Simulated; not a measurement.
**Optical response of Cs2MgS2 (model structure)**

Wanted: where Cs2MgS2 (model structure) starts to absorb, how strongly, and its refractive index. The structure is a model built here, which may or may not match a known phase. It was built so: All Ni replaced by Mg and O replaced by S in the I4/mmm structure of Cs2NiO2.

Program: an electronic-structure code. Level of theory: DFT, PBE, plane-wave PAW, default files, scalar-relativistic, independent-particle optical response without local fields. Results are calculated unless marked as measured.

Report form: the programs' logs are mostly left out.

### Step 1. The structure

The structure is tetragonal, space group I4/mmm (No. 139). The conventional cell has a = 4.910 Å, b = 4.910 Å, c = 15.144 Å, α = 90.00°, β = 90.00°, γ = 90.00°. Cs has 5 S at 3.41 to 3.50 Å nearest. Nearest to S lie 1 Mg at 1.88 Å and 5 Cs at 3.41 to 3.50 Å. Nearest to Mg lie 2 S at 1.88 Å. All Ni replaced by Mg and O replaced by S in the I4/mmm structure of Cs2NiO2. Farther neighbours and most contacts between anions are not listed.

### Step 2. Relaxation

Spectra hang on bond lengths, so the cell is first brought to its minimum.

This step: DFT, PBE, plane-wave PAW, default files, scalar-relativistic, relaxation.

input.yaml

```yaml
crystal:
  lattice:
    - [-2.45521126, 2.45521126, 7.57192168]
    - [2.45521126, -2.45521126, 7.57192168]
    - [2.45521126, 2.45521126, -7.57192168]
  atoms:
    - { symbol: Cs, position: [0.65079079, 0.65079079, 0.0] }
    - { symbol: Cs, position: [0.34920921, 0.34920921, 0.0] }
    - { symbol: S, position: [0.87565466, 0.87565466, 0.0] }
    - { symbol: S, position: [0.12434534, 0.12434534, 0.0] }
    - { symbol: Mg, position: [0.0, 0.0, 0.0] }
kpoints:
  mp_grid: { grid: [7, 7, 7] }
scf:
  occupations: { method: fermi_dirac, width: 0.05 }
hamiltonian:
  xc: pbe
  pseudopotentials: { kind: paw }
output:
  forces: true
  stress: true
relax:
  f_tol: 0.02
  max_steps: 50
  cell: {}
```

Launch:

```console
dft run input.yaml --threads 4 --pin off --max-ram 8192MiB --backend cpu --events-out ev --progress --plain --runs-dir out
```

Run time: 17 s. Hardware: 4 threads of Arm Neoverse V1, shared host; peak memory 0.64 GiB.

The steps of the relaxation:

```
step  energy less that of the first step (eV)  largest force component (eV/Å)  pressure (GPa)  volume (Å³)
   1                                   0.0000                          8.4756           11.30       182.58
   2                                  -2.4447                          1.1778            2.99       197.17
   3                                  -2.6818                          0.4400            1.13       211.67
   4                                  -2.7348                          0.0870            0.15       221.20
   5                                  -2.7371                          0.0057           -0.01       222.42
   6                                  -2.7374                          0.0103           -0.02       222.18
  7*                                  -2.7407                          0.0113            0.00       222.18
```

Relaxation steps marked * repeat the geometry before them on a plane-wave basis chosen anew for their cell, so energy and pressure can jump there.

Forces are held to the 16 operations that the run works with; a distortion that breaks them can't arise in this run.

```csv
cell as run,before,after,change
a (Å),8.330,9.339,+12.1 %
b (Å),8.330,9.339,+12.1 %
c (Å),8.330,9.339,+12.1 %
α (°),145.72,148.46,+1.9 %
β (°),145.72,148.46,+1.9 %
γ (°),49.27,45.20,-8.2 %
volume (Å³/atom),36.52,44.44,+21.7 %
```

The atoms that moved most (Å, as changes of fractional coordinates times the final cell):

| atom | dx | dy | dz | length |
| --- | --- | --- | --- | --- |
| Cs1 | 0.000 | 0.000 | 0.236 | 0.236 |
| Cs2 | 0.000 | 0.000 | -0.236 | 0.236 |
| S4 | 0.000 | 0.000 | 0.116 | 0.116 |
| S3 | 0.000 | 0.000 | -0.116 | 0.116 |

The relaxed structure:

```xyz
5
Lattice="-2.5381 2.5381 8.6221 2.5381 -2.5381 8.6221 2.5381 2.5381 -8.6221" Properties=species:S:1:pos:R:3 pbc="T T T"
Cs    0.0000    0.0000   11.4580
Cs    0.0000    0.0000    5.7862
S     0.0000    0.0000   14.9840
S     0.0000    0.0000    2.2603
Mg    0.0000    0.0000    0.0000
```

The relaxation ends with a largest force component of 0.011 eV/Å and a pressure of 0.00 GPa.

### Step 3. Ground state and bands

The self-consistent density comes first; it also tells whether there is a gap, which decides the occupations and the need for a Drude term.

This step: DFT, PBE, plane-wave PAW, default files, scalar-relativistic, ground state.

input.yaml

```yaml
crystal:
  lattice:
    - [-2.538143228, 2.538143228, 8.622109225]
    - [2.538143228, -2.538143228, 8.622109225]
    - [2.538143228, 2.538143228, -8.622109225]
  atoms:
    - { symbol: Cs, position: [0.6644558139, 0.6644558139, 0.0] }
    - { symbol: Cs, position: [0.3355441861, 0.3355441861, 0.0] }
    - { symbol: S, position: [0.8689267249, 0.8689267249, 0.0] }
    - { symbol: S, position: [0.1310732751, 0.1310732751, 0.0] }
    - { symbol: Mg, position: [0.0, 0.0, 0.0] }
kpoints:
  mp_grid: { grid: [6, 6, 6] }
  band_path:
    path:
      - [[0.0, 0.0, 0.0], [-0.5, 0.5, 0.0], [-0.5, 0.5, -0.04332866], [-0.27166433, 0.27166433, -0.27166433], [0.0, 0.0, 0.0], [0.5, 0.5, -0.5], [0.27166433, 0.72833567, -0.72833567], [0.0, 0.5, -0.5], [-0.25, 0.75, -0.25], [0.04332866, 0.95667134, -0.5], [0.5, 0.5, -0.5]]
      - [[-0.5, 0.5, 0.0], [-0.25, 0.75, -0.25]]
    npoints: 5
scf:
  occupations: { method: fermi_dirac, width: 0.05 }
  n_extra_bands: 9
hamiltonian:
  xc: pbe
  pseudopotentials: { kind: paw }
output:
  forces: true
  stress: true
  populations: true
  write_bands: true
  write_density: true
  write_potential: true
  elf: true
  volumetric_format: npy
```

Run time: 6.8 s. Hardware: 4 threads; peak memory 0.64 GiB.

Numbers from this step:

```
free energy                  : -15074.6462 eV
Fermi energy                 : 3.074 eV
gap by band count            : 1.747 eV
electrons                    : 40
symmetry operations          : 16
pressure                     : 0.002705 GPa
volume                       : 222.2 Å³
gap on the path              : 1.747 eV
least direct gap on the path : 1.747 eV
```

There is a gap, 1.75 eV on the path, so no carriers' term is needed. The cell is left with a pressure of 0.0 GPa and forces up to 0.01 eV/Å after its relaxation.

Electronic bands along the path, in eV, zero at the Fermi level; v1 is the highest filled band, c1 the lowest empty one:

| point | v4 | v3 | v2 | v1 | c1 | c2 | c3 | c4 |
| --- | --- | --- | --- | --- | --- | --- | --- | --- |
| Γ | -1.17 | -1.17 | -0.94 | -0.94 | 0.81 | 3.08 | 3.60 | 4.00 |
| 0.40 of the way | -1.61 | -1.36 | -1.31 | -1.03 | 1.37 | 3.46 | 3.69 | 3.71 |
| X | -1.47 | -1.39 | -1.19 | -1.11 | 2.29 | 2.88 | 3.03 | 3.46 |
| 0.40 of the way | -1.47 | -1.39 | -1.19 | -1.11 | 2.29 | 2.87 | 3.04 | 3.46 |
| Y | -1.49 | -1.38 | -1.19 | -1.13 | 2.30 | 2.80 | 3.06 | 3.48 |
| 0.40 of the way | -1.63 | -1.38 | -1.35 | -1.20 | 2.26 | 2.49 | 3.29 | 3.70 |
| S | -1.86 | -1.59 | -1.41 | -1.28 | 2.09 | 2.39 | 4.00 | 4.21 |
| 0.40 of the way | -1.76 | -1.44 | -1.37 | -1.18 | 1.55 | 2.89 | 3.88 | 4.17 |
| Γ | -1.17 | -1.17 | -0.94 | -0.94 | 0.81 | 3.08 | 3.60 | 4.00 |
| 0.60 of the way | -1.13 | -1.13 | -0.98 | -0.98 | 1.22 | 2.92 | 3.33 | 3.94 |
| Z | -1.10 | -1.10 | -1.01 | -1.01 | 1.51 | 2.87 | 3.01 | 3.81 |
| 0.60 of the way | -1.57 | -1.38 | -1.27 | -1.19 | 1.89 | 2.82 | 3.67 | 3.89 |
| S1 | -1.86 | -1.59 | -1.41 | -1.28 | 2.09 | 2.39 | 4.00 | 4.21 |
| 0.40 of the way | -1.83 | -1.61 | -1.41 | -1.28 | 2.07 | 2.39 | 4.01 | 4.18 |
| N | -1.79 | -1.63 | -1.42 | -1.28 | 2.08 | 2.36 | 4.05 | 4.14 |
| 0.40 of the way | -1.69 | -1.47 | -1.39 | -1.23 | 2.20 | 2.38 | 3.60 | 3.68 |
| P | -1.44 | -1.44 | -1.14 | -1.14 | 2.49 | 2.49 | 3.31 | 3.39 |
| 0.60 of the way | -1.47 | -1.40 | -1.18 | -1.12 | 2.33 | 2.74 | 3.10 | 3.57 |
| Y1 | -1.49 | -1.38 | -1.19 | -1.13 | 2.30 | 2.80 | 3.06 | 3.48 |
| 0.60 of the way | -1.51 | -1.36 | -1.22 | -1.09 | 1.84 | 3.07 | 3.60 | 3.67 |
| Z | -1.10 | -1.10 | -1.01 | -1.01 | 1.51 | 2.87 | 3.01 | 3.81 |
| jump to X | -1.47 | -1.39 | -1.19 | -1.11 | 2.29 | 2.88 | 3.03 | 3.46 |
| 0.40 of the way | -1.47 | -1.40 | -1.18 | -1.11 | 2.32 | 2.77 | 3.09 | 3.63 |
| P | -1.44 | -1.44 | -1.14 | -1.14 | 2.49 | 2.49 | 3.31 | 3.39 |

ELF in the ab plane of the cell as run, not the conventional one, at fractional z = 0.000, with atoms of Cs and S and Mg within 0.2 Å of it. It is the smooth field of the valence electrons, not physical close to the nuclei.

Values, 13 rows by 16 columns, each cell a mean:
```
0.32 0.30 0.40 0.77 0.78 0.57 0.14 0.06 0.06 0.05 0.43 0.83 0.81 0.66 0.68 0.32
0.40 0.17 0.07 0.40 0.55 0.30 0.10 0.32 0.58 0.44 0.16 0.49 0.82 0.36 0.34 0.74
0.81 0.57 0.22 0.13 0.22 0.11 0.08 0.53 0.86 0.85 0.73 0.30 0.42 0.78 0.61 0.76
0.82 0.67 0.43 0.18 0.07 0.03 0.03 0.40 0.86 0.60 0.41 0.75 0.41 0.29 0.73 0.85
0.48 0.32 0.15 0.07 0.03 0.01 0.01 0.11 0.65 0.82 0.28 0.28 0.82 0.44 0.16 0.44
0.06 0.10 0.24 0.29 0.20 0.06 0.01 0.01 0.16 0.62 0.83 0.70 0.83 0.82 0.28 0.04
0.02 0.23 0.70 0.83 0.81 0.64 0.26 0.03 0.00 0.08 0.38 0.66 0.76 0.69 0.33 0.04
0.09 0.10 0.65 0.86 0.59 0.70 0.81 0.41 0.04 0.00 0.01 0.07 0.15 0.16 0.11 0.10
0.63 0.37 0.20 0.71 0.58 0.10 0.60 0.82 0.33 0.02 0.01 0.03 0.07 0.17 0.36 0.57
0.86 0.83 0.57 0.23 0.64 0.68 0.56 0.85 0.64 0.10 0.03 0.08 0.13 0.35 0.63 0.80
0.80 0.48 0.66 0.69 0.24 0.46 0.81 0.86 0.66 0.15 0.10 0.28 0.21 0.10 0.34 0.70
0.57 0.62 0.24 0.73 0.74 0.25 0.20 0.42 0.32 0.10 0.26 0.57 0.59 0.18 0.17 0.26
0.28 0.45 0.77 0.79 0.86 0.64 0.13 0.02 0.03 0.08 0.49 0.79 0.81 0.67 0.25 0.34
```
Atoms in or near the plane, at fractional coordinates: Cs at (0.66, 0.66), Cs at (0.34, 0.34), S at (0.87, 0.87), S at (0.13, 0.13), Mg at (0.00, 0.00).

Electrostatic potential energy in the ab plane of the cell as run, not the conventional one, at fractional z = 0.000, with atoms of Cs and S and Mg within 0.2 Å of it. With pseudopotentials it is smooth inside the atoms' cores, unlike the true potential.

Values in eV, 13 rows by 16 columns, each cell a mean:
```
-32 -25   0   4   5   7   6   5   5   6   7   2 -23 -25  -9 -15
 -4 -10  -3   4   7   7   6   3   1   2   5   6 -11 -28 -28 -12
  1   4   2   3   5   6   5   0 -14 -17  -8   2   5  -9 -27 -26
  3   7   6   5   5   6   5   3 -13 -21 -20 -16   0   5   3  -2
  7   7   6   6   6   5   5   5   0 -16 -19 -19 -17   1   6   7
  6   5   4   3   4   5   5   5   5   1 -13 -21 -22  -7   4   6
  5   4  -2 -11  -9  -1   4   5   5   5   3  -2  -7  -3   3   5
  6   5  -1 -19 -21 -19  -7   3   5   5   5   5   4   4   5   6
  6   6   4  -8 -21 -18 -20  -8   4   5   5   5   6   6   7   6
 -7  -6   4   4  -7 -19 -21 -20  -1   5   6   5   5   5   6   4
-17 -31 -22  -1   5   0 -10 -12  -2   4   6   6   4   1   2   3
 -5 -23 -27 -25   3   6   4   3   3   5   7   7   5   0 -13 -14
-28  -7 -14 -21  -3   6   6   6   5   6   7   4   1   2 -13 -34
```
Atoms in or near the plane, at fractional coordinates: Cs at (0.66, 0.66), Cs at (0.34, 0.34), S at (0.87, 0.87), S at (0.13, 0.13), Mg at (0.00, 0.00).

### Step 4. Spectrum

The spectrum is a sum over vertical transitions between filled and empty bands at the fixed density, so many empty bands are needed.

This step: DFT, PBE, plane-wave PAW, default files, scalar-relativistic, independent-particle optical response without local fields.

input.yaml, the sections that differ from step 3:

```yaml
kpoints:
  mp_grid: { grid: [6, 6, 6] }
scf:
  occupations: { method: fixed }
output:
  optics:
    e_range: [0, 22]
    de: 0.05
    sigma: 0.15
    nscf_kmesh: { grid: [10, 10, 10] }
    bands: { spectra_wanted_up_to: 22 }
# crystal, hamiltonian: as in step 3
```

Run time: 3.3 min. Hardware: 4 threads; peak memory 5.1 GiB; 12 min of CPU time.

This step gave:

- electronic dielectric constant ε∞, mean over x, y and z (by symmetry where fewer were run): 3.608
- absorption onset, first axis (α over 10⁴ cm⁻¹, or the direct gap if that lies higher): 1.971 eV
- main peak of Im epsilon, first axis: 6.570 eV
- centre of weight of the strongest loss peak in the window: 18.63 eV
- photocurrent from vertical transitions in a film 500 nm thick on a perfect mirror (two passes), AM1.5G, no front reflection, all carriers collected: 15.94 mA/cm²
- least direct gap on the mesh: 1.747 eV
- bands summed: 122
- spectra valid up to: 27.97 eV
- program's estimate of the k-sum error in Im epsilon: 0.14 %
- electrons in the f-sum: 31.54

The Im ε has structure finer than the step of the table below, so its rows give means over 0.5 eV, whole bins alone (the curve runs from 0 to 22 eV). Peaks (eV: height): E ∥ x or y 2.70: 1.13, 4.95: 3.33, 6.55: 4.29, 12.15: 2.64, 13.65: 2.40; E ∥ z 3.60: 7.50, 5.40: 4.30, 6.85: 2.65, 12.05: 2.90, 14.25: 2.72.

Im ε against photon energy; means over each step:

| photon energy (eV) | E ∥ x or y | E ∥ z |
| --- | --- | --- |
| 1.5 | 3.7e-4 | 1.1e-4 |
| 2.0 | 0.310 | 0.0145 |
| 2.5 | 0.995 | 0.182 |
| 3.0 | 0.950 | 1.97 |
| 3.5 | 0.632 | 6.06 |
| 4.0 | 1.32 | 4.56 |
| 4.5 | 1.97 | 3.40 |
| 5.0 | 3.07 | 3.57 |
| 5.5 | 2.65 | 3.86 |
| 6.0 | 2.84 | 1.84 |
| 6.5 | 3.95 | 1.61 |
| 7.0 | 3.43 | 2.35 |
| 7.5 | 3.19 | 1.88 |
| 8.0 | 2.63 | 1.61 |
| 8.5 | 1.63 | 1.06 |
| 9.0 | 0.849 | 1.15 |
| 9.5 | 0.759 | 1.00 |
| 10.0 | 0.836 | 1.43 |
| 10.5 | 1.13 | 1.68 |
| 11.0 | 1.13 | 1.53 |
| 11.5 | 1.37 | 1.56 |
| 12.0 | 2.33 | 2.58 |
| 12.5 | 1.81 | 1.51 |
| 13.0 | 1.40 | 1.39 |
| 13.5 | 2.08 | 1.81 |
| 14.0 | 2.08 | 2.11 |
| 14.5 | 2.03 | 2.35 |
| 15.0 | 1.75 | 2.14 |
| 15.5 | 1.76 | 1.49 |
| 16.0 | 1.16 | 0.825 |
| 16.5 | 0.926 | 0.562 |
| 17.0 | 0.648 | 0.496 |
| 17.5 | 0.531 | 0.488 |
| 18.0 | 0.424 | 0.486 |
| 18.5 | 0.351 | 0.325 |
| 19.0 | 0.259 | 0.236 |
| 19.5 | 0.286 | 0.247 |
| 20.0 | 0.229 | 0.254 |
| 20.5 | 0.214 | 0.252 |
| 21.0 | 0.191 | 0.239 |
| 21.5 | 0.171 | 0.216 |

Table of Re ε by photon energy:

| photon energy (eV) | E ∥ x or y | E ∥ z |
| --- | --- | --- |
| 0 | 3.40 | 4.03 |
| 1 | 3.50 | 4.18 |
| 2 | 4.25 | 4.82 |
| 3 | 3.49 | 7.38 |
| 4 | 4.21 | 1.78 |
| 5 | 3.35 | 2.86 |
| 6 | 3.26 | 0.305 |
| 7 | 1.33 | 0.854 |
| 8 | 0.151 | 0.690 |
| 9 | 0.367 | 1.06 |
| 10 | 1.31 | 1.62 |
| 11 | 1.45 | 1.23 |
| 12 | 1.76 | 1.24 |
| 13 | 1.22 | 1.21 |
| 14 | 0.612 | 1.24 |
| 15 | 0.143 | -0.363 |
| 16 | -0.330 | -0.616 |
| 17 | -0.214 | -0.0309 |
| 18 | -0.00532 | 0.0237 |
| 19 | 0.200 | 0.208 |
| 20 | 0.293 | 0.347 |
| 21 | 0.361 | 0.379 |
| 22 | 0.428 | 0.389 |

Table of loss function −Im 1/ε at q → 0 by energy loss; read off at these points:

```
energy loss (eV)  E ∥ x or y    E ∥ z
            1.50           0        0
            2.00      0.0146   4.4e-4
            2.50      0.0600  0.00416
            3.00      0.0725   0.0336
            3.50      0.0370   0.0754
            4.00      0.0680    0.196
            4.50      0.0749    0.249
            5.00       0.149    0.168
            5.50       0.174    0.237
            6.00       0.152    0.535
            6.50       0.171    0.282
            7.00       0.256    0.371
            7.50       0.298    0.468
            8.00       0.378    0.524
            8.50       0.602    0.456
            9.00        1.03    0.466
            9.50       0.485    0.277
           10.00       0.347    0.308
           10.50       0.329    0.328
           11.00       0.334    0.397
           11.50       0.261    0.301
           12.00       0.270    0.293
           12.50       0.550    0.696
           13.00       0.409    0.411
           13.50       0.331    0.415
           14.00       0.468    0.363
           14.50       0.480    0.451
           15.00       0.582    0.455
           15.50       0.536    0.542
           16.00       0.841    0.784
           16.50       0.874     1.35
           17.00        1.40     1.92
           17.50        1.78     2.09
           18.00        2.36     1.97
           18.50        2.73     2.97
           18.65        3.26     3.22
           18.70        3.36     3.21
           19.00        2.44     2.39
           19.50        2.11     1.61
           20.00        1.65     1.38
           20.50        1.30     1.26
           21.00        1.14     1.18
           21.50       0.935     1.17
           22.00       0.622    0.816
```

The refractive index n and extinction k by photon energy:

| photon energy (eV) | n, E ∥ x or y | k, E ∥ x or y | n, E ∥ z | k, E ∥ z |
| --- | --- | --- | --- | --- |
| 0 | 1.84 | 0 | 2.01 | 0 |
| 2 | 2.06 | 0.0640 | 2.20 | 0.00233 |
| 4 | 2.08 | 0.319 | 1.80 | 1.21 |
| 6 | 1.95 | 0.734 | 1.04 | 0.877 |
| 8 | 1.18 | 1.12 | 1.11 | 0.729 |
| 10 | 1.20 | 0.348 | 1.38 | 0.528 |
| 12 | 1.54 | 0.788 | 1.48 | 0.975 |
| 14 | 1.15 | 0.844 | 1.34 | 0.742 |
| 16 | 0.636 | 0.857 | 0.446 | 0.903 |
| 18 | 0.457 | 0.463 | 0.515 | 0.492 |
| 20 | 0.576 | 0.198 | 0.624 | 0.205 |
| 22 | 0.661 | 0.0933 | 0.634 | 0.110 |

[end of part 1 of 2]

[Logs are printed without paths, hosts, clocks, repeated set-up lines and the standing remarks that a program may print on its own settings, such as how far it seeks lower states.]

[Hosts, paths, dates, database ids (printed as entryN), source tags and the programs' standing remarks are cut or masked in the printed files.]
